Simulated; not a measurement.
Records of electronic-structure calculations.

### A hypothetical structure for Ba2Mo

It takes space group Fm-3m (No. 225, cubic). The conventional cell has a = 7.712 Å, b = 7.712 Å, c = 7.712 Å, α = 90.00°, β = 90.00°, γ = 90.00°. Nearest to Ba lie 4 Mo at 3.34 Å. Mo has 8 Ba at 3.34 Å nearest. Farther neighbours are not listed.

* method: DFT, PBE, plane-wave PAW, files of the set soft_1, scalar-relativistic, no spin, cell and ions relaxed at zero pressure; PAW set soft_1 (and 1 further level or step)
* program: unnamed code
* settings of one run: cutoff 420 eV, 6×6×6 k-mesh, Fermi-Dirac occupations, smearing width 0.05 eV, PAW set soft 1
* cost: 2 runs, 7.5 s in all on 4 threads of Arm Neoverse V1, shared host (the runs of this entry)
* notes: Bands cross the Fermi level, so it is a metal or semimetal at this level. Spin-orbit coupling is left out, which can matter for elements this heavy. The runs have no spin, and magnetism wasn’t tested.
* space group, relaxed: Fm-3m
* conventional cell: a = 7.712, b = 7.712, c = 7.712 Å; α = 90.0°, β = 90.0°, γ = 90.0°
* volume per atom: 38.22 Å³ (guess 44.19)

Ba2Mo relaxes to Fm-3m with a = 7.712, b = 7.712 and c = 7.712 Å. The guessed volume was 16 % too large.

[Hosts, paths, dates, database ids (printed as entryN), source tags and the programs' standing remarks are cut or masked in the printed files.]
